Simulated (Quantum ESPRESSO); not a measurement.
# Band extrema and thermoelectric coefficients of Ca2SeO (invented, started as CuAu-ordered zincblende), part 2 of 6

Aim: where do the bands of Ca2SeO (invented, started as CuAu-ordered zincblende) have their extrema, how heavy are electrons and holes, and what Seebeck coefficient follows?

Quantum ESPRESSO 7.5; DFT PBEsol, scalar-relativistic, plane waves, GBRV ultrasoft pseudopotentials.

So far, gap on the ground-state mesh (eV): step 2 (a first look on a coarse mesh) 2.18.

### 3. Relaxation

Gaps and masses hang on the geometry, which is therefore relaxed at this level first.

File relax.in:

```
 &control
    calculation='vc-relax',
    prefix='x',
    outdir='./tmp',
    pseudo_dir='./pseudo',
    tprnfor=.true.,
    tstress=.true.,
    forc_conv_thr=2.0d-05,
    etot_conv_thr=1.0d-07,
    nstep=40,
 /
 &system
    ibrav=0,
    nat=4,
    ntyp=3,
    ecutwfc=45.0,
    ecutrho=270.0,
    occupations='fixed',
    nbnd=18,
 /
 &electrons
    conv_thr=1.0d-11,
    mixing_beta=0.7,
    electron_maxstep=100,
 /
 &ions
 /
 &cell
    press_conv_thr=0.1,
 /
ATOMIC_SPECIES
 O      15.9990  O.upf
 Se     78.9710  Se.upf
 Ca     40.0780  Ca.upf
CELL_PARAMETERS angstrom
     4.311100000    0.000000000    0.000000000
     0.000000000    4.311100000    0.000000000
     0.000000000    0.000000000    6.096820000
ATOMIC_POSITIONS crystal
 O      0.000000000   0.000000000   0.000000000
 Se     0.500000000   0.500000000   0.500000000
 Ca     0.000000000   0.500000000   0.250000000
 Ca     0.500000000   0.000000000   0.750000000
K_POINTS automatic
 6 6 4 0 0 0
```

Started as:

```
$ OMP_NUM_THREADS=1 mpirun -n 4 pw.x -nk 4 -in relax.in > relax.out
```

The log of the run:

```text
[banner, memory and clock lines left out]
Program PWSCF v.7.5

     Message from routine setup:
     using ibrav=0 with symmetry is DISCOURAGED, use correct ibrav instead

     G-vector sticks info

     bravais-lattice index     =            0
     lattice parameter (alat)  =       8.1468  a.u.
     unit-cell volume          =     764.6737 (a.u.)^3
     number of atoms/cell      =            4
     number of atomic types    =            3
     number of electrons       =        32.00
     number of Kohn-Sham states=           18
     kinetic-energy cutoff     =      45.0000  Ry
     charge density cutoff     =     270.0000  Ry
     scf convergence threshold =      1.0E-11
     mixing beta               =       0.7000
     number of iterations used =            8  plain     mixing
     energy convergence thresh.=      1.0E-07
     force convergence thresh. =      2.0E-05
     press convergence thresh. =      1.0E-01
     Exchange-correlation= SLA  PW   PSX  PSC
                           (   1   4  10   8   0   0   0)
     nstep                     =           40

     celldm(1)=   8.146798  celldm(2)=   0.000000  celldm(3)=   0.000000
     celldm(4)=   0.000000  celldm(5)=   0.000000  celldm(6)=   0.000000

     crystal axes: (cart. coord. in units of alat)
               a(1) = (   1.000000   0.000000   0.000000 )
               a(2) = (   0.000000   1.000000   0.000000 )
               a(3) = (   0.000000   0.000000   1.414214 )

     reciprocal axes: (cart. coord. in units 2 pi/alat)
               b(1) = (  1.000000  0.000000  0.000000 )
               b(2) = (  0.000000  1.000000  0.000000 )
               b(3) = (  0.000000  0.000000  0.707106 )

     PseudoPot. # 1 for O  read from file:
     ./pseudo/O.upf
     Pseudo is Ultrasoft + core correction, Zval =  6.0
     Using radial grid of  737 points,  5 beta functions with:
                l(1) =   0
                l(2) =   0
                l(3) =   1
                l(4) =   1
                l(5) =   2
     Q(r) pseudized with  8 coefficients,  rinner =    0.900   0.900   0.900
                                                       0.900   0.900

     PseudoPot. # 2 for Se read from file:
     ./pseudo/Se.upf
     Pseudo is Ultrasoft + core correction, Zval =  6.0
     Using radial grid of  877 points,  6 beta functions with:
                l(1) =   0
                l(2) =   0
                l(3) =   1
                l(4) =   1
                l(5) =   2
                l(6) =   2
     Q(r) pseudized with  8 coefficients,  rinner =    1.300   1.300   1.300
                                                       1.300   1.300

     PseudoPot. # 3 for Ca read from file:
     ./pseudo/Ca.upf
     Pseudo is Ultrasoft + core correction, Zval = 10.0
     Using radial grid of  845 points,  6 beta functions with:
                l(1) =   0
                l(2) =   0
                l(3) =   1
                l(4) =   1
                l(5) =   2
[...]
Q(r) pseudized with  8 coefficients,  rinner =    1.500   1.500   1.500
                                                       1.500   1.500

     atomic species   valence    mass     pseudopotential
     O                 6.00    15.99900     O ( 1.00)
     Se                6.00    78.97100     Se( 1.00)
     Ca               10.00    40.07800     Ca( 1.00)

      8 Sym. Ops. (no inversion) found

   Cartesian axes

     site n.     atom                  positions (alat units)
         1        O      tau(   1) = (   0.0000000   0.0000000   0.0000000  )
         2        Se     tau(   2) = (   0.5000000   0.5000000   0.7071072  )
         3        Ca     tau(   3) = (   0.0000000   0.5000000   0.3535536  )
         4        Ca     tau(   4) = (   0.5000000   0.0000000   1.0606609  )

     number of k points=    30
                       cart. coord. in units 2pi/alat
        k(    1) = (   0.0000000   0.0000000   0.0000000), wk =   0.0138889
        k(    2) = (   0.0000000   0.0000000   0.1767766), wk =   0.0277778
        k(    3) = (   0.0000000   0.0000000  -0.3535532), wk =   0.0138889
        k(    4) = (   0.0000000   0.1666667   0.0000000), wk =   0.0555556
        k(    5) = (   0.0000000   0.1666667   0.1767766), wk =   0.1111111
        k(    6) = (   0.0000000   0.1666667  -0.3535532), wk =   0.0555556
        k(    7) = (   0.0000000   0.3333333   0.0000000), wk =   0.0555556
        k(    8) = (   0.0000000   0.3333333   0.1767766), wk =   0.1111111
        k(    9) = (   0.0000000   0.3333333  -0.3535532), wk =   0.0555556
        k(   10) = (   0.0000000  -0.5000000   0.0000000), wk =   0.0277778
        k(   11) = (   0.0000000  -0.5000000   0.1767766), wk =   0.0555556
        k(   12) = (   0.0000000  -0.5000000  -0.3535532), wk =   0.0277778
        k(   13) = (   0.1666667   0.1666667   0.0000000), wk =   0.0555556
        k(   14) = (   0.1666667   0.1666667   0.1767766), wk =   0.1111111
        k(   15) = (   0.1666667   0.1666667  -0.3535532), wk =   0.0555556
        k(   16) = (   0.1666667   0.3333333   0.0000000), wk =   0.1111111
[...]
Dense  grid:    57261 G-vectors     FFT dimensions: (  45,  45,  64)

     Smooth grid:    31237 G-vectors     FFT dimensions: (  36,  36,  50)

     Check: negative core charge=   -0.000002

     Initial potential from superposition of free atoms

     starting charge      31.9896, renormalised to      32.0000
     Starting wfcs are   28 randomized atomic wfcs

     per-process dynamical memory:    57.0 Mb

     Self-consistent Calculation

     iteration #  1     ecut=    45.00 Ry     beta= 0.70
     Davidson diagonalization with overlap
     ethr =  1.00E-02,  avg # of iterations =  2.5

     total energy              =    -225.10275382 Ry
     estimated scf accuracy    <       0.97222445 Ry

     iteration #  2     ecut=    45.00 Ry     beta= 0.70
     Davidson diagonalization with overlap
     ethr =  3.04E-03,  avg # of iterations =  6.0

     total energy              =    -224.06732357 Ry
     estimated scf accuracy    <       9.72009334 Ry

     iteration #  3     ecut=    45.00 Ry     beta= 0.70
     Davidson diagonalization with overlap
     ethr =  3.04E-03,  avg # of iterations =  4.7

     total energy              =    -225.61494636 Ry
     estimated scf accuracy    <       0.24397688 Ry

     iteration #  4     ecut=    45.00 Ry     beta= 0.70
     Davidson diagonalization with overlap
     ethr =  7.62E-04,  avg # of iterations =  1.8

     total energy              =    -225.60438342 Ry
     estimated scf accuracy    <       0.10064079 Ry

     iteration #  5     ecut=    45.00 Ry     beta= 0.70
[...]
1        O      tau(   1) = (   0.0000000   0.0000000   0.0000000  )
         2        Se     tau(   2) = (   0.5299427   0.5299427   0.4578299  )
         3        Ca     tau(   3) = (  -0.0000000   0.5299427  -0.0000108  )
         4        Ca     tau(   4) = (   0.5299427  -0.0000000   0.9156707  )

     number of k points=    30
                       cart. coord. in units 2pi/alat
[...]
k(   23) = (   0.3144994   0.3144994   0.2730271), wk =   0.1111111
        k(   24) = (   0.3144994   0.3144994  -0.5460543), wk =   0.0555556
        k(   25) = (   0.3144994  -0.4717491   0.0000000), wk =   0.0555556
        k(   26) = (   0.3144994  -0.4717491   0.2730271), wk =   0.1111111
        k(   27) = (   0.3144994  -0.4717491  -0.5460543), wk =   0.0555556
        k(   28) = (  -0.4717491  -0.4717491   0.0000000), wk =   0.0138889
        k(   29) = (  -0.4717491  -0.4717491   0.2730271), wk =   0.0277778
        k(   30) = (  -0.4717491  -0.4717491  -0.5460543), wk =   0.0138889

     Dense  grid:    41667 G-vectors     FFT dimensions: (  45,  45,  40)

     Smooth grid:    22707 G-vectors     FFT dimensions: (  40,  40,  32)

     Check: negative core charge=   -0.000002

     Initial potential from superposition of free atoms

     starting charge      31.9896, renormalised to      32.0000
     Starting wfcs are   28 randomized atomic wfcs

     per-process dynamical memory:    66.4 Mb

     Self-consistent Calculation

[...]
total energy              =    -225.74689663 Ry
[...]
iteration #  8     ecut=    45.00 Ry     beta= 0.70
     Davidson diagonalization with overlap
     ethr =  1.21E-07,  avg # of iterations =  4.0

     total energy              =    -225.74691310 Ry
     estimated scf accuracy    <       0.00000734 Ry

     iteration #  9     ecut=    45.00 Ry     beta= 0.70
     Davidson diagonalization with overlap
     ethr =  2.29E-08,  avg # of iterations =  3.6

     total energy              =    -225.74691485 Ry
     estimated scf accuracy    <       0.00000049 Ry

     iteration # 10     ecut=    45.00 Ry     beta= 0.70
     Davidson diagonalization with overlap
     ethr =  1.53E-09,  avg # of iterations =  4.6

     total energy              =    -225.74691507 Ry
     estimated scf accuracy    <       0.00000007 Ry

     iteration # 11     ecut=    45.00 Ry     beta= 0.70
     Davidson diagonalization with overlap
     ethr =  2.04E-10,  avg # of iterations =  3.5

     total energy              =    -225.74691509 Ry
     estimated scf accuracy    <          5.9E-10 Ry

     iteration # 12     ecut=    45.00 Ry     beta= 0.70
     Davidson diagonalization with overlap
     ethr =  1.85E-12,  avg # of iterations =  8.0

     total energy              =    -225.74691509 Ry
     estimated scf accuracy    <          2.8E-09 Ry

     iteration # 13     ecut=    45.00 Ry     beta= 0.70
     Davidson diagonalization with overlap
     ethr =  1.85E-12,  avg # of iterations =  3.9

     total energy              =    -225.74691509 Ry
     estimated scf accuracy    <          1.2E-12 Ry

     iteration # 14     ecut=    45.00 Ry     beta= 0.70
     Davidson diagonalization with overlap
     ethr =  1.00E-13,  avg # of iterations =  4.0

     total energy              =    -225.74691509 Ry
     estimated scf accuracy    <          1.4E-12 Ry

     iteration # 15     ecut=    45.00 Ry     beta= 0.70
     Davidson diagonalization with overlap
     ethr =  1.00E-13,  avg # of iterations =  1.0

     End of self-consistent calculation

[...]
k = 0.0000 0.0000-0.5461 (  2816 PWs)   bands (ev):

[...]
k = 0.0000 0.1572-0.5461 (  2848 PWs)   bands (ev):

[...]
k = 0.0000 0.3145 0.0000 (  2824 PWs)   bands (ev):

[...]
k = 0.0000 0.3145 0.2730 (  2842 PWs)   bands (ev):

[...]
k = 0.0000 0.3145-0.5461 (  2862 PWs)   bands (ev):

[...]
k =-0.0000-0.4717 0.0000 (  2838 PWs)   bands (ev):

[...]
k =-0.0000-0.4717 0.2730 (  2826 PWs)   bands (ev):

[...]
k =-0.0000-0.4717-0.5461 (  2864 PWs)   bands (ev):

[...]
k = 0.1572 0.1572 0.0000 (  2829 PWs)   bands (ev):

[...]
k = 0.1572 0.1572 0.2730 (  2830 PWs)   bands (ev):

[...]
k = 0.1572 0.1572-0.5461 (  2846 PWs)   bands (ev):

[...]
k = 0.1572 0.3145 0.0000 (  2826 PWs)   bands (ev):

[...]
k = 0.1572 0.3145 0.2730 (  2837 PWs)   bands (ev):

[...]
k = 0.1572 0.3145-0.5461 (  2830 PWs)   bands (ev):

[...]
k = 0.1572-0.4717 0.0000 (  2808 PWs)   bands (ev):

[...]
k = 0.1572-0.4717 0.2730 (  2844 PWs)   bands (ev):

[...]
k = 0.1572-0.4717-0.5461 (  2852 PWs)   bands (ev):

[...]
k = 0.3145 0.3145 0.0000 (  2837 PWs)   bands (ev):

[...]
k = 0.3145 0.3145 0.2730 (  2846 PWs)   bands (ev):

[...]
10.1855  10.8951

          k = 0.3145 0.3145-0.5461 (  2826 PWs)   bands (ev):

[...]
10.0218  10.3932

          k = 0.3145-0.4717 0.0000 (  2826 PWs)   bands (ev):

[...]
10.1343  10.5978

          k = 0.3145-0.4717 0.2730 (  2840 PWs)   bands (ev):

[...]
10.4033  10.5731

          k = 0.3145-0.4717-0.5461 (  2840 PWs)   bands (ev):

   -32.5787 -32.5785 -14.2117 -14.1412 -13.8124 -13.8094 -13.6588 -13.3301
    -8.1227  -5.1581   3.5425   4.2273   4.2763   4.4106   4.7420   5.2543
     9.9448  10.0485

          k =-0.4717-0.4717 0.0000 (  2860 PWs)   bands (ev):

   -32.5830 -32.5830 -14.3050 -14.2304 -13.7247 -13.7247 -13.6290 -13.2887
    -8.0293  -5.1134   3.1900   3.1900   4.7474   4.7474   4.8098   5.5038
    10.6011  10.6011

          k =-0.4717-0.4717 0.2730 (  2840 PWs)   bands (ev):

   -32.5806 -32.5806 -14.2975 -14.2053 -13.7669 -13.7669 -13.6261 -13.2866
    -8.0177  -5.1449   3.5934   3.5934   4.2538   4.7560   4.7560   5.0272
    10.4465  10.4465

          k =-0.4717-0.4717-0.5461 (  2856 PWs)   bands (ev):

   -32.5782 -32.5782 -14.2900 -14.1799 -13.8085 -13.8085 -13.6233 -13.2845
    -8.0060  -5.1777   3.8098   4.1025   4.1025   4.6316   4.7293   4.7293
     9.7942   9.7942

     highest occupied, lowest unoccupied level (ev):     6.2705    8.0994

!    total energy              =    -225.74691509 Ry
     estimated scf accuracy    <          4.4E-14 Ry

     The total energy is the sum of the following terms:
     one-electron contribution =     -74.63887966 Ry
     hartree contribution      =      49.02331340 Ry
     xc contribution           =     -60.43167691 Ry
     ewald contribution        =    -139.69967193 Ry

     convergence has been achieved in  15 iterations

     Forces acting on atoms (cartesian axes, Ry/au):

     atom    1 type  1   force =     0.00000000    0.00000000    0.00000000
     atom    2 type  2   force =     0.00000000    0.00000000    0.00000000
     atom    3 type  3   force =     0.00000000    0.00000000    0.00000063
     atom    4 type  3   force =     0.00000000    0.00000000   -0.00000063

     Total force =     0.000001     Total SCF correction =     0.000000
     SCF correction compared to forces is large: reduce conv_thr to get better values

     Computing stress (Cartesian axis) and pressure

          total   stress  (Ry/bohr**3)                   (kbar)     P=       -0.07
  -0.00000004   0.00000000   0.00000000           -0.01        0.00        0.00
  -0.00000000  -0.00000004   0.00000000           -0.00       -0.01        0.00
   0.00000000   0.00000000  -0.00000140            0.00        0.00       -0.21

     XML data file, charge density, pseudopotentials, collected wavefunctions
```

Elapsed: 8.3 min, on 4 MPI ranks of Intel Xeon Platinum 8375C at 2.90GHz (Ice Lake), shared host; peak memory 0.16 GiB; 33 min of CPU time.

The steps of the relaxation (22 of 38):

```csv
step,energy less that of the first step (eV),largest force (eV/Å),volume (Å³)
1,0.0000,2.9273,113.31
3,-0.7913,1.8739,109.39
5,-1.4097,0.3458,98.17
6,-1.4200,0.0974,98.71
8,-1.4263,0.0044,97.61
10,-1.4280,0.0260,96.68
12,-1.4289,0.0224,96.55
13,-1.4298,0.0206,96.47
15,-1.4332,0.0186,96.25
17,-1.4414,0.0333,95.69
19,-1.4709,0.1457,94.14
20,-1.5170,0.3130,92.39
22,-1.5581,0.8550,82.72
24,-1.6589,0.7391,85.80
26,-1.7597,0.4244,87.01
27,-1.8031,0.2425,87.59
29,-1.8463,0.0845,87.05
31,-1.8963,0.0189,84.48
33,-1.9038,0.0299,83.08
34,-1.9066,0.0110,82.64
36,-1.9070,0.0001,82.42
38,-1.9023,0.0000,82.42
```

| cell as run | before | after | change |
| --- | --- | --- | --- |
| a (Å) | 4.311 | 4.569 | +6.0 % |
| b (Å) | 4.311 | 4.569 | +6.0 % |
| c (Å) | 6.097 | 3.948 | -35.3 % |
| volume (Å³/atom) | 28.33 | 20.60 | -27.3 % |

The atoms that moved most (Å, as changes of fractional coordinates times the final cell):

```csv
atom,dx,dy,dz,length
Ca4,0.000,0.000,0.987,0.987
Ca3,0.000,0.000,-0.987,0.987
```

This step gave:

```
free energy                  : -3071.4433 eV
energy per atom              : -767.8608 eV
volume per atom              : 20.60 Å³
pressure                     : -0.007667 GPa
gap on the ground-state mesh : 1.829 eV
```

The relaxation ends with a largest force of 1.6e-5 eV/Å.

[end of part 2 of 6]

[Launcher and loader lines and one remark on files are left out of these logs.]

[Logs are printed without paths, hosts, clocks, repeated set-up lines and the standing remarks that a program may print on its own settings, such as how far it seeks lower states.]

[Hosts, paths, dates, database ids (printed as entryN), source tags and the programs' standing remarks are cut or masked in the printed files.]
